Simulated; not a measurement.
## The graphene bilayer (AB) between two gates

How do the bands of the graphene bilayer (AB) follow a displacement field between two gates?

Calculated with an electronic-structure code; plane-wave DFT, LDA, built-in PAW.

This is a report of a sequence of runs, with most program output left out.

**1. Set-up**

The cell holds 4 atoms: 4 C. Cell: a = 2.467 Å, b = 2.467 Å, c = 21.350 Å, α = 90.0°, β = 90.0°, γ = 120.0°. Regions: layer 1: graphene, 2 atoms (2 C); layer 2: graphene, 2 atoms (2 C). Vacuum lies along c.

**2. Relaxation**

The starting cell is a guess, so the in-plane lattice and the atoms are relaxed first, with the slab cut off from its images along the normal. The program lengthens the vector along the normal by itself, so c and the volume that it reports differ from the typed ones.

The input, input.yaml:

```yaml
crystal:
  lattice:
    - [2.467, 0.0, 0.0]
    - [-1.2335, 2.1364846711, 0.0]
    - [0.0, 0.0, 21.35]
  atoms:
    - { symbol: C, position: [0.6666666667, 0.3333333333, 0.4215456674] }
    - { symbol: C, position: [0.3333333333, 0.6666666667, 0.4215456674] }
    - { symbol: C, position: [0.0, 0.0, 0.5784543326] }
    - { symbol: C, position: [0.6666666667, 0.3333333333, 0.5784543326] }
  periodic: [true, true, false]
kpoints:
  mp_grid: { grid: [18, 18, 1] }
hamiltonian:
  xc: lda
scf:
  occupations: { method: fermi_dirac, width: 0.05 }
  convergence: { dr2_threshold: 1.0e-09 }
relax:
  f_tol: 0.004
  max_steps: 90
  cell: {}
output:
  write_potential: true
  write_density: true
  volumetric_format: npy
```

Command:

```bash
> dft run input.yaml --threads 4 --pin off --max-ram 6144MiB --backend cpu --events-out ev --progress --plain --runs-dir out
```

Run time: 10 s. Hardware: 4 threads of Arm Neoverse V2, shared host; peak memory 0.43 GiB.

Relaxation path:

```tsv
step	energy less that of the first step (eV)	largest force component (eV/Å)	volume (Å³)
1	0.0000	0.0145	160.76
2	-0.0213	0.0094	158.86
3	-0.0232	0.0208	157.61
4	-0.0250	0.0046	157.91
5	-0.0251	0.0023	157.90
6	-0.0251	0.0002	157.91
7*	-0.0228	0.0002	157.91
8	-0.0229	0.0001	157.88
9*	-0.0228	0.0001	157.88
```

Relaxation steps marked * repeat the geometry before them on a plane-wave basis chosen anew for their cell, so energy and pressure can jump there.

Forces are held to the 12 operations that the run works with; a distortion that breaks them can't arise in this run.

```tsv
cell as run	before	after	change
a (Å)	2.467	2.445	-0.9 %
b (Å)	2.467	2.445	-0.9 %
```

The atoms that moved most (Å, along periodic axes as changes of fractional coordinates times the final cell, across vacuum about the mean position):

```tsv
atom	dx	dy	dz	length
C4	0.000	0.000	-0.017	0.017
C1	0.000	0.000	0.017	0.017
C2	0.000	0.000	0.017	0.017
C3	0.000	0.000	-0.017	0.017
```

The relaxed structure:

```cif
data_structure
_symmetry_space_group_name_H-M 'P 1'
_symmetry_Int_Tables_number 1
_cell_length_a 2.4448
_cell_length_b 2.4448
_cell_length_c 30.5000
_cell_angle_alpha 90.000
_cell_angle_beta 90.000
_cell_angle_gamma 120.000
_cell_volume 157.88
loop_
_atom_site_label
_atom_site_type_symbol
_atom_site_fract_x
_atom_site_fract_y
_atom_site_fract_z
_atom_site_occupancy
C1 C 0.66667 0.33333 0.29566 1
C2 C 0.33333 0.66667 0.29563 1
C3 C 0.00000 0.00000 0.40437 1
C4 C 0.66667 0.33333 0.40434 1
```

This step gave:

```yaml
energy_at_zero_smearing: -971.8845 eV
```

The lattice constant a goes from 2.467 to 2.445 Å.

**3. Gated layer, displacement field 0**

The slab is cut off from its images along the normal. Two sheets of opposite charge stand for the gates, so the stack stays neutral in a displacement field; barriers ahead of the sheets keep electrons from leaking to them. The uncharged case sets the zero.

The cell differs from the one that the last finished run ended in (c 30.500 → 36.716 Å).

The input, input.yaml:

```yaml
crystal:
  lattice:
    - [2.4448107933, 0.0, 0.0]
    - [-1.2224053967, 2.1172682545, 0.0]
    - [0.0, 0.0, 36.7162766663]
  atoms:
    - { symbol: C, position: [0.6666666667, 0.3333333333, 0.454855965] }
    - { symbol: C, position: [0.3333333333, 0.6666666667, 0.4548391481] }
    - { symbol: C, position: [0.0, 0.0, 0.5451608519] }
    - { symbol: C, position: [0.6666666667, 0.3333333333, 0.545144035] }
  periodic: [true, true, false]
  symmetry: { detect: true }
kpoints:
  mp_grid: { grid: [66, 66, 1] }
  band_path:
    path: [[0, 0, 0], [0.5, 0, 0], [0.33333333, 0.33333333, 0], [0, 0, 0]]
    npoints: 16
hamiltonian:
  xc: lda
scf:
  occupations: { method: fermi_dirac, width: 0.02585 }
  convergence: { dr2_threshold: 1.0e-10 }
output:
  forces: true
  eigenvalues: true
  dos: { projected: true, e_range: [-3, 3], de: 0.01 }
  write_potential: true
  write_density: true
  volumetric_format: npy
  elf: true
external_charges:
  - { charge: 0, barrier: 10, axis: 3, height: 23.516, sigma: 0.25 }
  - { charge: 0, barrier: 10, axis: 3, height: 13.2, sigma: 0.25 }
```

The job ended after 34 s (4 threads; peak memory 1.1 GiB; 2.2 min of CPU time).

This step gave:

* potential beyond the upper barrier and gate, less the barrier, from the Fermi level: 4.507 eV

Running mean over a fixed 2.8 Å (it still follows the layers) of the planar mean; beyond a gate it holds the 10 eV model barrier. Electron's electrostatic potential energy less the Fermi level against z:

z (Å), electron's electrostatic potential energy less the Fermi level (eV) and a bar from the least value:
```
        4       14.5 ##############################
        5       14.5 ##############################
        6       14.5 ##############################
        7       14.5 ##############################
        8       14.5 ##############################
        9       14.5 ##############################
       10       14.5 ##############################
       11       14.5 ##############################
       12       13.7 #############################
       13       10.2 ########################
       14        6.6 ###################
       15        1.7 #############
       16       -6.9 #
       17       -7.4 
       18       -3.6 #####
       19       -5.7 ##
       20       -7.5 
       21       -5.7 ##
       22        3.6 ###############
       23        7.6 #####################
       24       11.2 ##########################
       25       14.3 ##############################
       26       14.5 ##############################
       27       14.5 ##############################
       28       14.5 ##############################
       29       14.5 ##############################
       30       14.5 ##############################
       31       14.5 ##############################
       32       14.5 ##############################
       33       14.5 ##############################
```

The density of states has structure finer than the step of the table below, so its rows give means over 0.2 eV, whole bins alone (the curve runs from -3 to 1.99 eV). Peaks (eV: height): -2.62: 1.18, -2.23: 1.36, 1.50: 1.60, 1.89: 1.39.

Table of density of states by energy, zero at the Fermi level; means over each step:

energy (eV), density of states (states/eV a cell) and a bar:
```
     -2.8       0.78 ########################
     -2.6       0.92 #############################
     -2.4       0.83 ##########################
     -2.2       0.95 ##############################
     -2.0       0.65 ####################
     -1.8       0.51 ################
     -1.6       0.42 #############
     -1.4       0.35 ###########
     -1.2       0.29 #########
     -1.0       0.23 #######
     -0.8       0.18 #####
     -0.6       0.14 ####
     -0.4       0.09 ##
     -0.2       0.05 #
      0.0       0.02 
      0.2       0.04 #
      0.4       0.08 ##
      0.6       0.14 ####
      0.8       0.20 ######
      1.0       0.27 ########
      1.2       0.38 ############
      1.4       0.73 #######################
      1.6       0.95 ##############################
      1.8       0.92 #############################
```

Projected DOS per atom over height of the atomic layer and energy from the Fermi level. Layers: C2 C2 from below.

Ten even steps from '_' (0.005 states/eV) to '@' (0.233 states/eV), each cell a mean:
```
@@@@
%%%%
%%%%
----
::::
....
....
____
____
____
____
....
....
::::
----
====
++++
****
@@@@
%%%%
@@@@
####
```
Columns: height of the atomic layer (Å) from 16.7 to 20.0; rows upwards: energy from the Fermi level (eV) from -2.98 to 1.97.

Electronic bands along the path, in eV, zero at the Fermi level:

```tsv
point	band 5	band 6	band 7	band 8	band 9	band 10	band 11	band 12
Γ	-3.00	-3.00	-2.99	-2.99	3.87	4.85	7.43	8.46
halfway	-6.53	-5.52	-5.07	-5.05	5.80	6.72	7.26	7.52
M	-6.48	-6.45	-2.62	-2.23	1.49	1.88	7.61	7.84
halfway	-8.30	-8.25	-2.01	-1.62	1.38	1.58	10.06	10.37
K	-10.76	-10.76	-0.36	0.00	0.00	0.38	10.36	10.36
halfway	-6.47	-6.45	-5.94	-4.96	6.36	6.46	6.62	7.44
Γ	-3.00	-3.00	-2.99	-2.99	3.87	4.85	7.43	8.46
```

Electrostatic potential energy in the ca plane at fractional y = 0.333, with atoms of C within 0.2 Å of it. With pseudopotentials it is smooth inside the atoms' cores, unlike the true potential.

Ten even steps from '0' (-51 eV) to '9' (10 eV), each cell a mean:
```
99999999999988888887424778887524678888889999
99999999999988888876101678886200578888889999
99999999999988888875000578876100478888889999
99999999999988888876202678886301578888889999
99999999999988888887535788887545778888889999
99999999999988888887656788887656788888889999
99999999999988888887656788887656788888889999
99999999999988888887656788887656788888889999
```
Columns run along c (16.0 Å, from fractional 0.25 to 0.68 of the cell; values clipped at the 3rd and 97th percentile), rows up along a (2.4 Å). Atoms in or near the plane, at fractional coordinates: C at (0.45, 0.67), C at (0.55, 0.67).

Valence density in the ca plane at fractional y = 0.333, with atoms of C within 0.2 Å of it. It is the smooth field of the valence electrons, not physical close to the nuclei.

Ten even steps from '0' (0.0 e/Å³) to '9' (1.9 e/Å³), each cell a mean:
```
00000000000000000002586200002586300000000000
00000000000000000002797310002698310000000000
00000000000000000003797310002698410000000000
00000000000000000002697300002697310000000000
00000000000000000002575200001476200000000000
00000000000000000001353100001354200000000000
00000000000000000001343100001343100000000000
00000000000000000001354100001354200000000000
```
Columns run along c (16.0 Å, from fractional 0.25 to 0.68 of the cell), rows up along a (2.4 Å). Atoms in or near the plane, at fractional coordinates: C at (0.45, 0.67), C at (0.55, 0.67).

ELF in the ca plane at fractional y = 0.333, with atoms of C within 0.2 Å of it. It is the smooth field of the valence electrons, not physical close to the nuclei.

Ten even steps from '0' (0.00) to '9' (0.78), each cell a mean:
```
00000000000000000258999841037999862100000000
00000000000000000368636851047745863100000000
00000000000000001367404751047513764100000000
00000000000000000258767851047767863100000000
00000000000000000247999841037999852000000000
00000000000000000136888630025788641000000000
00000000000000000135676520025676531000000000
00000000000000000136898630026898742000000000
```
Columns run along c (16.0 Å, from fractional 0.25 to 0.68 of the cell), rows up along a (2.4 Å). Atoms in or near the plane, at fractional coordinates: C at (0.45, 0.67), C at (0.55, 0.67).

There is no gap.

**4. Gated layer, displacement field 0.905 V/nm**

input.yaml, as its differences from that of step 3:

```diff
@@ -25,3 +25,2 @@
   eigenvalues: true
-  dos: { projected: true, e_range: [-3, 3], de: 0.01 }
   write_potential: true
@@ -29,5 +28,6 @@
   volumetric_format: npy
-  elf: true
 external_charges:
   - { charge: 0, barrier: 10, axis: 3, height: 23.516, sigma: 0.25 }
+  - { charge: -0.002588, axis: 3, height: 25.016, sigma: 0.5 }
   - { charge: 0, barrier: 10, axis: 3, height: 13.2, sigma: 0.25 }
+  - { charge: 0.002588, axis: 3, height: 11.7, sigma: 0.5 }
```

Wall time 39 s (4 threads); peak memory 1.1 GiB.

This step gave:

* gap along the path: 0.07012 eV
* smallest direct gap along the path: 0.07012 eV
* gap, the smaller of path and mesh: 0.07012 eV
* potential beyond the upper barrier and gate, less the barrier, from the Fermi level: 4.898 eV

Electronic bands along the path, in eV, zero at the Fermi level of the run, which the smearing sets inside the gap:

```tsv
point	band 5	band 6	band 7	band 8	band 9	band 10	band 11	band 12
Γ	-3.03	-3.03	-2.96	-2.96	3.86	4.86	7.43	8.44
halfway	-6.53	-5.52	-5.10	-5.02	5.79	6.73	7.26	7.52
M	-6.50	-6.43	-2.62	-2.23	1.48	1.88	7.61	7.85
halfway	-8.32	-8.23	-2.01	-1.62	1.37	1.58	10.05	10.38
K	-10.80	-10.73	-0.36	-0.04	0.03	0.38	10.32	10.40
halfway	-6.49	-6.42	-5.94	-4.96	6.35	6.45	6.63	7.44
Γ	-3.03	-3.03	-2.96	-2.96	3.86	4.86	7.43	8.44
```

The gap, the smaller of path and mesh, is 0.070 eV.

**5. Gated layer, displacement field 1.81 V/nm**

input.yaml, as its differences from that of step 4:

```diff
@@ -30,4 +30,4 @@
   - { charge: 0, barrier: 10, axis: 3, height: 23.516, sigma: 0.25 }
-  - { charge: -0.002588, axis: 3, height: 25.016, sigma: 0.5 }
+  - { charge: -0.005176, axis: 3, height: 25.016, sigma: 0.5 }
   - { charge: 0, barrier: 10, axis: 3, height: 13.2, sigma: 0.25 }
-  - { charge: 0.002588, axis: 3, height: 11.7, sigma: 0.5 }
+  - { charge: 0.005176, axis: 3, height: 11.7, sigma: 0.5 }
```

It took 38 s on 4 threads; peak memory 1.1 GiB; 2.5 min of CPU time.

The gap, the smaller of path and mesh, is 0.143 eV.

**6. Gated layer, displacement field 2.71 V/nm**

input.yaml, as its differences from that of step 5:

```diff
@@ -30,4 +30,4 @@
   - { charge: 0, barrier: 10, axis: 3, height: 23.516, sigma: 0.25 }
-  - { charge: -0.005176, axis: 3, height: 25.016, sigma: 0.5 }
+  - { charge: -0.007764, axis: 3, height: 25.016, sigma: 0.5 }
   - { charge: 0, barrier: 10, axis: 3, height: 13.2, sigma: 0.25 }
-  - { charge: 0.005176, axis: 3, height: 11.7, sigma: 0.5 }
+  - { charge: 0.007764, axis: 3, height: 11.7, sigma: 0.5 }
```

It took 40 s on 4 threads; peak memory 1.1 GiB.

The gap, the smaller of path and mesh, is 0.216 eV.

**7. Gated layer, displacement field 3.62 V/nm**

input.yaml, as its differences from that of step 6:

```diff
@@ -25,2 +25,3 @@
   eigenvalues: true
+  dos: { projected: true, e_range: [-3, 3], de: 0.01 }
   write_potential: true
@@ -28,6 +29,7 @@
   volumetric_format: npy
+  elf: true
 external_charges:
   - { charge: 0, barrier: 10, axis: 3, height: 23.516, sigma: 0.25 }
-  - { charge: -0.007764, axis: 3, height: 25.016, sigma: 0.5 }
+  - { charge: -0.010353, axis: 3, height: 25.016, sigma: 0.5 }
   - { charge: 0, barrier: 10, axis: 3, height: 13.2, sigma: 0.25 }
-  - { charge: 0.007764, axis: 3, height: 11.7, sigma: 0.5 }
+  - { charge: 0.010353, axis: 3, height: 11.7, sigma: 0.5 }
```

Run time: 41 s. Hardware: 4 threads; peak memory 1.1 GiB.

The gap, the smaller of path and mesh, is 0.251 eV.

**8. Gated layer, displacement field -1.81 V/nm**

input.yaml, as its differences from that of step 7:

```diff
@@ -32,4 +32,4 @@
   - { charge: 0, barrier: 10, axis: 3, height: 23.516, sigma: 0.25 }
-  - { charge: -0.010353, axis: 3, height: 25.016, sigma: 0.5 }
+  - { charge: 0.005176, axis: 3, height: 25.016, sigma: 0.5 }
   - { charge: 0, barrier: 10, axis: 3, height: 13.2, sigma: 0.25 }
-  - { charge: 0.010353, axis: 3, height: 11.7, sigma: 0.5 }
+  - { charge: -0.005176, axis: 3, height: 11.7, sigma: 0.5 }
```

Elapsed: 40 s, on 4 threads; peak memory 1.1 GiB; 2.7 min of CPU time.

(Continued in part 2 of 2.)

[Logs are printed without paths, hosts, clocks, repeated set-up lines and the standing remarks that a program may print on its own settings, such as how far it seeks lower states.]

[Hosts, paths, dates, database ids (printed as entryN), source tags and the programs' standing remarks are cut or masked in the printed files.]

[Maps of the electrostatic potential energy from the program leave out the sawtooth potential of an applied field or a dipole correction, so their vacuum need not be flat; planar profiles and work functions include it.]

[The density of states shown here was stored with 400 of the rows of the run's finer table, so its peaks can read low, often by over a quarter, or be missed, and its means over a window can be off by a tenth or more.]
